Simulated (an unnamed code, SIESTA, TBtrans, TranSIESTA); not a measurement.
# Transport through two Na(110) faces with their outer planes 3.9 Å apart

Which level of theory is enough for the transmission of two Na(110) faces with their outer planes 3.9 Å apart? The current runs along the third cell vector; the first and last atoms are layers of the leads.

Main program and level: SIESTA 5.4.2, TranSIESTA 5.4.2, TBtrans 5.4.2 and the unnamed code; PBE, numerical atomic orbitals (DZP), PseudoDojo norm-conserving files converted to PSML; other levels are named step by step, in the first sound run; inputs show where later runs differ.

Most raw output is cut from this account.

## 1. Starting point

The cell holds 12 atoms: 12 Na. Its edges and angles: a = 4.200 Å, b = 3.637 Å, c = 36.568 Å, α = 90.0°, β = 90.0°, γ = 54.7°. Regions: left electrode layer, 4 atoms (4 Na); scattering region, 4 atoms (4 Na); right electrode layer, 4 atoms (4 Na). The structure's axis is c.

As a file:

```
Na
1.0
     4.20000    0.00000    0.00000
     2.10000    2.96985    0.00000
     0.00000    0.00000   36.56833
Na
12
Direct
  0.00000 0.00000 0.04061
  0.50000 0.00000 0.12182
  0.00000 0.00000 0.20303
  0.50000 0.00000 0.28425
  0.00000 0.00000 0.36546
  0.50000 0.00000 0.44668
  0.00000 0.00000 0.55332
  0.50000 0.00000 0.63454
  0.00000 0.00000 0.71575
  0.50000 0.00000 0.79697
  0.00000 0.00000 0.87818
  0.50000 0.00000 0.95939
```

## 2. The electrode

First the electrode alone: a periodic run of one principal layer, saved for the self-energies. Its Fermi level is the reference for all that follows.

File ELEC.fdf:

```
SystemLabel ELEC
NumberOfAtoms 4
NumberOfSpecies 1
%block ChemicalSpeciesLabel
  1 11 Na
%endblock ChemicalSpeciesLabel
LatticeConstant 1.0 Ang
%block LatticeVectors
  4.200000 0.000000 0.000000
  2.100000 2.969848 0.000000
  0.000000 0.000000 11.879394
%endblock LatticeVectors
AtomicCoordinatesFormat Ang
%block AtomicCoordinatesAndAtomicSpecies
  0.000000 0.000000 1.484924 1
  2.100000 0.000000 4.454773 1
  0.000000 0.000000 7.424621 1
  2.100000 0.000000 10.394470 1
%endblock AtomicCoordinatesAndAtomicSpecies
XC.Functional GGA
XC.Authors PBE
PAO.BasisSize DZP
PAO.EnergyShift 0.01 Ry
PAO.SplitNorm 0.15
Mesh.Cutoff 300 Ry
ElectronicTemperature 300 K
Spin non-polarized
MaxSCFIterations 200
SCF.MustConverge true
SCF.DM.Tolerance 0.0001
SCF.H.Tolerance 0.001 eV
SCF.Mixer.Method Pulay
SCF.Mixer.Weight 0.05
SCF.Mixer.History 10
WriteMullikenPop 1
%block kgrid.MonkhorstPack
  6 0 0 0.0
  0 8 0 0.0
  0 0 8 0.0
%endblock kgrid.MonkhorstPack
Diag.ParallelOverK true
TS.HS.Save true
TS.DE.Save true
```

Run with:

```console
> OMP_NUM_THREADS=1 mpirun -n 4 siesta ELEC.fdf > dzp.lead.out
```

This step gave:

```
free energy                                    : -4973.0308 eV
Fermi energy                                   : -3.244 eV
orbitals                                       : 36
largest coupling past the next principal layer : 0 eV
```

SIESTA lists orbital radii in bohr. The longest on the lead's atoms, 8.81 bohr, is 4.66 Å, so two such orbitals overlap up to 9.32 Å; the nearest atoms of layers two apart are 15.00 Å apart. The projectors of the pseudopotentials let the Hamiltonian reach a little farther than the overlap.

The open system couples each principal layer to its neighbours alone. The stored Hamiltonian has no element past the next layer.

## 3. The junction at zero bias, case PBE, DZP

This step: PBE, numerical atomic orbitals (DZP), PseudoDojo norm-conserving files converted to PSML; open system by non-equilibrium Green functions (TranSIESTA 5.4.2).

Now the junction itself. A periodic cycle gives a start, then the density is found from Green functions with open boundaries, summed on a complex contour that starts below the deepest valence shell.

File DEV.fdf:

```
SystemLabel DEV
NumberOfAtoms 12
NumberOfSpecies 1
%block ChemicalSpeciesLabel
  1 11 Na
%endblock ChemicalSpeciesLabel
LatticeConstant 1.0 Ang
%block LatticeVectors
  4.200000 0.000000 0.000000
  2.100000 2.969848 0.000000
  0.000000 0.000000 36.568333
%endblock LatticeVectors
AtomicCoordinatesFormat Ang
%block AtomicCoordinatesAndAtomicSpecies
  0.000000 0.000000 1.484924 1
  2.100000 0.000000 4.454773 1
  0.000000 0.000000 7.424621 1
  2.100000 0.000000 10.394470 1
  0.000000 0.000000 13.364318 1
  2.100000 0.000000 16.334167 1
  0.000000 0.000000 20.234167 1
  2.100000 0.000000 23.204015 1
  0.000000 0.000000 26.173864 1
  2.100000 0.000000 29.143712 1
  0.000000 0.000000 32.113561 1
  2.100000 0.000000 35.083409 1
%endblock AtomicCoordinatesAndAtomicSpecies
XC.Functional GGA
XC.Authors PBE
PAO.BasisSize DZP
PAO.EnergyShift 0.01 Ry
PAO.SplitNorm 0.15
Mesh.Cutoff 300 Ry
ElectronicTemperature 300 K
Spin non-polarized
MaxSCFIterations 200
SCF.MustConverge true
SCF.DM.Tolerance 0.002
SCF.H.Tolerance 0.03 eV
TS.SCF.DM.Tolerance 0.0001
TS.SCF.H.Tolerance 2.205e-04 Ry
SCF.Mixer.Method Pulay
SCF.Mixer.Weight 0.05
SCF.Mixer.History 10
WriteMullikenPop 1
%block kgrid.MonkhorstPack
  6 0 0 0.0
  0 8 0 0.0
  0 0 2 0.0
%endblock kgrid.MonkhorstPack
%block TS.Elecs
  Left
  Right
%endblock TS.Elecs
%block TS.Elec.Left
  HS ELEC.TSHS
  DM-init bulk
  chemical-potential Left
  semi-inf-direction -A3
  electrode-position 1
  bulk true
  Eta 0.0001 eV
  Out-of-core true
  tbt.Out-of-core false
%endblock TS.Elec.Left
%block TS.Elec.Right
  HS ELEC.TSHS
  DM-init bulk
  chemical-potential Right
  semi-inf-direction +A3
  electrode-position end -1
  bulk true
  Eta 0.0001 eV
  Out-of-core true
  tbt.Out-of-core false
%endblock TS.Elec.Right
%block TS.ChemPots
  Left
  Right
%endblock TS.ChemPots
%block TS.ChemPot.Left
  mu V/2
  contour.eq
    begin
      C-Left
      T-Left
    end
%endblock TS.ChemPot.Left
%block TS.Contour.C-Left
  part circle
  from -80.0 eV + V/2 to -10 kT + V/2
  points 40
  method g-legendre
%endblock TS.Contour.C-Left
%block TS.Contour.T-Left
  part tail
  from prev to inf
  points 10
  method g-fermi
%endblock TS.Contour.T-Left
%block TS.ChemPot.Right
  mu -V/2
  contour.eq
    begin
      C-Right
      T-Right
    end
%endblock TS.ChemPot.Right
%block TS.Contour.C-Right
  part circle
  from -80.0 eV - V/2 to -10 kT - V/2
  points 40
  method g-legendre
%endblock TS.Contour.C-Right
%block TS.Contour.T-Right
  part tail
  from prev to inf
  points 10
  method g-fermi
%endblock TS.Contour.T-Right
TS.Elecs.Neglect.Principal true
TS.Contours.Eq.Pole 2.5 eV
%block TS.Contours.nEq
  neq
%endblock TS.Contours.nEq
%block TS.Contour.nEq.neq
  part line
  from -|V|/2 - 5 kT to |V|/2 + 5 kT
  delta 0.02 eV
  method mid-rule
%endblock TS.Contour.nEq.neq
Diag.ParallelOverK true
SaveElectrostaticPotential true
DM.UseSaveDM true
SolutionMethod transiesta
TS.Voltage 0 eV
TS.SCF.dQ.Converge false
TS.Contours.nEq.Eta 0.005 eV
```

Run with:

```console
> OMP_NUM_THREADS=1 mpirun -n 4 siesta DEV.fdf > dzp.scf0.out
```

Numbers from this step:

```yaml
orbitals: 108
excess_charge_of_the_open_region: 2.57e-5 e
```

The open region is not held to a fixed charge; it ends 2.6e-5 electron over neutrality, which is small.

## 4. Transmission at zero bias, case PBE, DZP

This step: PBE, numerical atomic orbitals (DZP), PseudoDojo norm-conserving files converted to PSML; open system by non-equilibrium Green functions (TBtrans 5.4.2).

T(E) comes from the Green function of the saved Hamiltonian with both leads attached, energy by energy.

File TBT.fdf:

```
TS.Voltage 0 eV
%block TBT.k
  12 0 0 0.0
  0 14 0 0.0
  0 0 1 0.0
%endblock TBT.k
%block TBT.Contour.line
  from -1.02 eV to 1.02 eV
  delta 0.04 eV
  method mid-rule
%endblock TBT.Contour.line
TBT.T.Bulk true
TBT.DOS.Gf true
TBT.T.Eig 0
TBT.Elecs.Eta 0.0001 eV
%include DEV.fdf
```

Run with:

```console
> OMP_NUM_THREADS=1 mpirun -n 4 tbtrans TBT.fdf > dzp.tbt0.out
```

Numbers from this step:

```
transmission at the Fermi level : 0.6688
open channels of the lead       : 0.8625
conductance                     : 0.6684 G₀
conductance per area            : 4.15e14 S/m²
thermopower                     : -3.119 μV/K
```

One spin. The transmission by energy, zero at the Fermi level:

```csv
energy (eV),transmission
-1.000,0.414
-0.920,0.435
-0.800,0.467
-0.720,0.484
-0.600,0.512
-0.520,0.532
-0.440,0.551
-0.320,0.582
-0.240,0.606
-0.160,0.627
-0.040,0.656
0.000,0.669
0.040,0.680
0.160,0.710
0.240,0.729
0.320,0.747
0.440,0.776
0.520,0.797
0.600,0.820
0.720,0.848
0.800,0.838
0.920,0.802
1.000,0.745
```

At the mean Fermi level; k in fractions of b1, b2. Transmission by k, the first 40 of 86 rows:

| k1 | k2 | weight | t |
| --- | --- | --- | --- |
| -0.4167 | 2.00e-17 | 0.0119 | 0.7436 |
| -0.3333 | 2.87e-17 | 0.0119 | 0.8901 |
| -0.25 | 1.27e-17 | 0.0119 | 0.9524 |
| -0.1667 | 1.44e-17 | 0.0119 | 0.9819 |
| -0.08333 | 7.19e-18 | 0.0119 | 0.9945 |
| 0 | 0 | 0.005952 | 0.9974 |
| 0.5 | -2.55e-17 | 0.005952 | 0.3299 |
| -0.4167 | 0.07143 | 0.0119 | 0.5394 |
| -0.3333 | 0.07143 | 0.0119 | 0.8111 |
| -0.25 | 0.07143 | 0.0119 | 0.9157 |
| -0.1667 | 0.07143 | 0.0119 | 0.9637 |
| -0.08333 | 0.07143 | 0.0119 | 0.9862 |
| 0 | 0.07143 | 0.0119 | 0.9946 |
| 0.08333 | 0.07143 | 0.0119 | 0.995 |
| 0.1667 | 0.07143 | 0.0119 | 0.9877 |
| 0.25 | 0.07143 | 0.0119 | 0.9678 |
| 0.3333 | 0.07143 | 0.0119 | 0.9264 |
| 0.4167 | 0.07143 | 0.0119 | 0.8351 |
| 0.5 | 0.07143 | 0.0119 | 0.5982 |
| -0.4167 | 0.1429 | 0.0119 | 4.43e-8 |
| -0.3333 | 0.1429 | 0.0119 | 0.6363 |
| -0.25 | 0.1429 | 0.0119 | 0.8393 |
| -0.1667 | 0.1429 | 0.0119 | 0.9243 |
| -0.08333 | 0.1429 | 0.0119 | 0.964 |
| 0 | 0.1429 | 0.0119 | 0.9825 |
| 0.08333 | 0.1429 | 0.0119 | 0.9883 |
| 0.1667 | 0.1429 | 0.0119 | 0.9849 |
| 0.25 | 0.1429 | 0.0119 | 0.9705 |
| 0.3333 | 0.1429 | 0.0119 | 0.9393 |
| 0.4167 | 0.1429 | 0.0119 | 0.875 |
| 0.5 | 0.1429 | 0.0119 | 0.7171 |
| -0.4167 | 0.2143 | 0.0119 | 0.4243 |
| -0.3333 | 0.2143 | 0.0119 | 5.64e-11 |
| -0.25 | 0.2143 | 0.0119 | 0.6613 |
| -0.1667 | 0.2143 | 0.0119 | 0.8408 |
| -0.08333 | 0.2143 | 0.0119 | 0.9173 |
| 0 | 0.2143 | 0.0119 | 0.9531 |
| 0.08333 | 0.2143 | 0.0119 | 0.969 |
| 0.1667 | 0.2143 | 0.0119 | 0.9716 |
| 0.25 | 0.2143 | 0.0119 | 0.962 |

Mulliken DOS an atom, one spin over height of the atomic layer and energy from the Fermi level.

Ten even steps from '_' (0.162 states/eV) to '@' (0.315 states/eV), each cell a mean:
```
--****--
++@@@@++
**@@@@**
##@@@@##
++%%%%++
==####==
--****--
::****::
::****::
--****--
--****--
::++++::
::++++::
::++++::
..====..
..====..
__====__
__----__
__----__
__----__
__----__
__::::__
```
Columns: height of the atomic layer (Å) from 13.4 to 23.2 (not evenly spaced); rows upwards: energy from the Fermi level (eV) from -1 to 1.

One spin. Table of open channels of the lead by energy, zero at the Fermi level:

energy (eV), open channels of the lead and a bar from the least value:
```
   -1.000       0.59 
   -0.920       0.64 ###
   -0.880       0.64 ###
   -0.800       0.64 ###
   -0.720       0.65 ####
   -0.640       0.67 #####
   -0.600       0.68 ######
   -0.520       0.71 ########
   -0.440       0.73 #########
   -0.360       0.76 ##########
   -0.320       0.78 ############
   -0.240       0.80 #############
   -0.160       0.80 ##############
   -0.120       0.81 ##############
   -0.040       0.86 #################
    0.000       0.86 #################
    0.040       0.87 ##################
    0.120       0.87 ##################
    0.160       0.90 ###################
    0.240       0.90 ####################
    0.320       0.92 #####################
    0.360       0.92 #####################
    0.440       0.95 #######################
    0.520       0.98 #########################
    0.600       1.02 ###########################
    0.640       1.04 ############################
    0.720       1.06 ##############################
    0.800       1.05 #############################
    0.880       0.97 ########################
    0.920       0.98 #########################
    1.000       0.91 ####################
```

One spin; device region. Density of states, device against energy, zero at the Fermi level; read off at these points:

energy (eV), density of states, device (states/eV) and a bar from the least value:
```
   -1.000       0.72 
   -0.920       0.78 ###
   -0.880       0.79 ####
   -0.800       0.76 ###
   -0.720       0.75 ##
   -0.600       0.78 ####
   -0.520       0.81 #####
   -0.440       0.81 #####
   -0.320       0.86 #########
   -0.240       0.91 ############
   -0.160       0.89 ###########
   -0.040       0.92 #############
    0.000       0.95 ###############
    0.040       0.96 ################
    0.160       0.94 ##############
    0.240       0.93 ##############
    0.320       0.93 #############
    0.440       0.96 ###############
    0.520       1.02 ###################
    0.600       1.09 #######################
    0.720       1.19 ##############################
    0.800       1.16 ############################
    0.920       1.08 #######################
    1.000       0.93 ##############
```

The conductance is 0.668 G0. By hand: With G0 = 2e²/h = 77.48 µS, G = 0.668 × 77.48 µS = 51.8 µS, a resistance of 19.3 kΩ a cell. Mott's formula S = −(π²k²T/3e) d ln T/dE has the factor 7.33 µV/K × eV at 300 K; T(−0.05 eV) = 0.6534 and T(+0.05 eV) = 0.6831 give a slope of 0.445 per eV and S ≈ -3.26 µV/K, against -3.12 from the full integral. Per area that is a resistance of 0.00241 Ω µm², or 0.540 fΩ m² once the contact resistance of the lead's 0.8617 channels (thermal mean) is taken off.

## 5. The same cell by plane waves

This step: PBE, plane waves with PAW; transmission by layers (unnamed code).

Plane waves have no basis tied to the atoms, so this run checks the orbital bases from outside. It uses PAW potentials and a periodic cell whose end atoms stand for the leads. Level: PBE, plane waves with PAW; transmission by layers.

File input.yaml:

```yaml
crystal:
  lattice:
    - [4.2, 0.0, 0.0]
    - [2.1, 2.969848481, 0.0]
    - [0.0, 0.0, 36.5683332908]
  atoms:
    - { symbol: Na, position: [0.0, 0.0, 0.040606834] }
    - { symbol: Na, position: [0.5, 0.0, 0.1218205021] }
    - { symbol: Na, position: [0.0, 0.0, 0.2030341701] }
    - { symbol: Na, position: [0.5, 0.0, 0.2842478382] }
    - { symbol: Na, position: [0.0, 0.0, 0.3654615062] }
    - { symbol: Na, position: [0.5, 0.0, 0.4466751743] }
    - { symbol: Na, position: [0.0, 0.0, 0.5533248257] }
    - { symbol: Na, position: [0.5, 0.0, 0.6345384938] }
    - { symbol: Na, position: [0.0, 0.0, 0.7157521618] }
    - { symbol: Na, position: [0.5, 0.0, 0.7969658299] }
    - { symbol: Na, position: [0.0, 0.0, 0.8781794979] }
    - { symbol: Na, position: [0.5, 0.0, 0.959393166] }
kpoints:
  mp_grid: { grid: [6, 8, 1] }
hamiltonian:
  xc: pbe
scf:
  occupations: { method: fermi_dirac, width: 0.05 }
output:
  transmission: { leads: [[0, 2]], e_range: [-1.0, 1.0], de: 0.04, kmesh: [12, 14] }
  write_potential: true
  write_density: true
  volumetric_format: npy
```

Run with:

```console
> dft run input.yaml --threads 4 --pin off --max-ram 8192MiB --backend cpu --events-out ev --progress --plain --runs-dir out
```

It took 1.8 min on 4 threads; peak memory 1.2 GiB.

Numbers from this step:

* free energy: -17836.9522 eV
* transmission at the Fermi level: 0.6624

One spin. The transmission by energy, zero at the Fermi level:

energy (eV), transmission and a bar from the least value:
```
   -1.000      0.406 
   -0.920      0.426 #
   -0.880      0.439 ##
   -0.800      0.458 ####
   -0.720      0.476 #####
   -0.640      0.494 ######
   -0.600      0.504 #######
   -0.520      0.525 ########
   -0.440      0.545 #########
   -0.360      0.565 ###########
   -0.320      0.575 ###########
   -0.240      0.599 #############
   -0.160      0.620 ###############
   -0.120      0.629 ###############
   -0.040      0.650 #################
    0.000      0.662 #################
    0.040      0.674 ##################
    0.120      0.694 ####################
    0.160      0.704 ####################
    0.240      0.724 ######################
    0.320      0.743 #######################
    0.360      0.753 #######################
    0.440      0.773 #########################
    0.520      0.795 ##########################
    0.600      0.818 ############################
    0.640      0.830 #############################
    0.720      0.848 ##############################
    0.760      0.849 ##############################
    0.800      0.839 #############################
    0.880      0.812 ############################
    0.920      0.801 ###########################
    1.000      0.747 #######################
```

One spin. Table of open channels of the lead by energy, zero at the Fermi level:

```csv
energy (eV),open channels of the lead
-1.000,0.589
-0.920,0.613
-0.800,0.637
-0.720,0.649
-0.600,0.685
-0.520,0.708
-0.440,0.720
-0.320,0.780
-0.240,0.804
-0.160,0.804
-0.040,0.851
0.000,0.863
0.040,0.875
0.160,0.899
0.240,0.899
0.320,0.923
0.440,0.946
0.520,0.982
0.600,1.02
0.720,1.07
0.800,1.05
0.920,0.982
1.000,0.911
```

The transmission at the Fermi level is 0.662.

At the Fermi level the transmission is 0.662.

## 6. The junction at zero bias, case basis DZ

This step: PBE, numerical atomic orbitals (DZ), PseudoDojo norm-conserving files converted to PSML; open system by non-equilibrium Green functions (TranSIESTA 5.4.2).

Changed here: basis DZ. A smaller basis is cheaper as a rule and a larger one more complete; the conductance shows what that is worth. The electrode was run again at this level first.

Edit DEV.fdf of step 3 so:

```diff
@@ -29,3 +29,3 @@
 XC.Authors PBE
-PAO.BasisSize DZP
+PAO.BasisSize DZ
 PAO.EnergyShift 0.01 Ry
```

Run with:

```console
> OMP_NUM_THREADS=1 mpirun -n 4 siesta DEV.fdf > dz.scf0.out
```

The open region is not held to a fixed charge; it ends 0.0043 electron under neutrality, which is small.

## 7. Transmission at zero bias, case basis DZ

This step: PBE, numerical atomic orbitals (DZ), PseudoDojo norm-conserving files converted to PSML; open system by non-equilibrium Green functions (TBtrans 5.4.2).

TBT.fdf is that of step 4.

Run with:

```console
> OMP_NUM_THREADS=1 mpirun -n 4 tbtrans TBT.fdf > dz.tbt0.out
```

One spin. Transmission against energy, zero at the Fermi level:

energy (eV), transmission and a bar from the least value:
```
   -1.000      0.447 
   -0.960      0.455 #
   -0.880      0.469 ##
   -0.840      0.479 ###
   -0.800      0.487 ####
   -0.720      0.507 #####
   -0.680      0.514 ######
   -0.640      0.520 #######
   -0.560      0.542 #########
   -0.520      0.552 ##########
   -0.440      0.579 ############
   -0.400      0.588 #############
   -0.360      0.595 #############
   -0.280      0.606 ##############
   -0.240      0.610 ###############
   -0.200      0.616 ###############
   -0.120      0.631 #################
   -0.080      0.639 #################
   -0.040      0.645 ##################
    0.000      0.652 ###################
    0.040      0.663 ####################
    0.080      0.668 ####################
    0.120      0.674 #####################
    0.200      0.690 ######################
    0.240      0.695 #######################
    0.280      0.699 #######################
    0.360      0.707 ########################
    0.400      0.714 ########################
    0.440      0.722 #########################
    0.520      0.730 ##########################
    0.560      0.740 ###########################
    0.640      0.755 ############################
    0.680      0.759 ############################
    0.720      0.763 #############################
    0.800      0.769 #############################
    0.840      0.770 #############################
    0.880      0.771 ##############################
    0.960      0.776 ##############################
    1.000      0.776 ##############################
```

The conductance is 0.653 G0, 2.3 % under that of the case PBE, DZP. Per area that is a resistance of 0.00246 Ω µm², or 0.599 fΩ m² once the contact resistance of the lead's 0.8628 channels (thermal mean) is taken off.

## 8. The junction at zero bias, case basis SZ

This step: PBE, numerical atomic orbitals (SZ), PseudoDojo norm-conserving files converted to PSML; open system by non-equilibrium Green functions (TranSIESTA 5.4.2).

Changed here: basis SZ. A smaller basis is cheaper as a rule and a larger one more complete; the conductance shows what that is worth. The electrode was run again at this level first.

Edit DEV.fdf of step 6 so:

```diff
@@ -29,3 +29,3 @@
 XC.Authors PBE
-PAO.BasisSize DZ
+PAO.BasisSize SZ
 PAO.EnergyShift 0.01 Ry
```

Run with:

```console
> OMP_NUM_THREADS=1 mpirun -n 4 siesta DEV.fdf > sz.scf0.out
```

The open region is not held to a fixed charge; it ends 0.0021 electron under neutrality, which is small.

[end of part 1 of 2]

[Logs are printed without paths, hosts, clocks, repeated set-up lines and the standing remarks that a program may print on its own settings, such as how far it seeks lower states.]

[Hosts, paths, dates, database ids (printed as entryN), source tags and the programs' standing remarks are cut or masked in the printed files.]
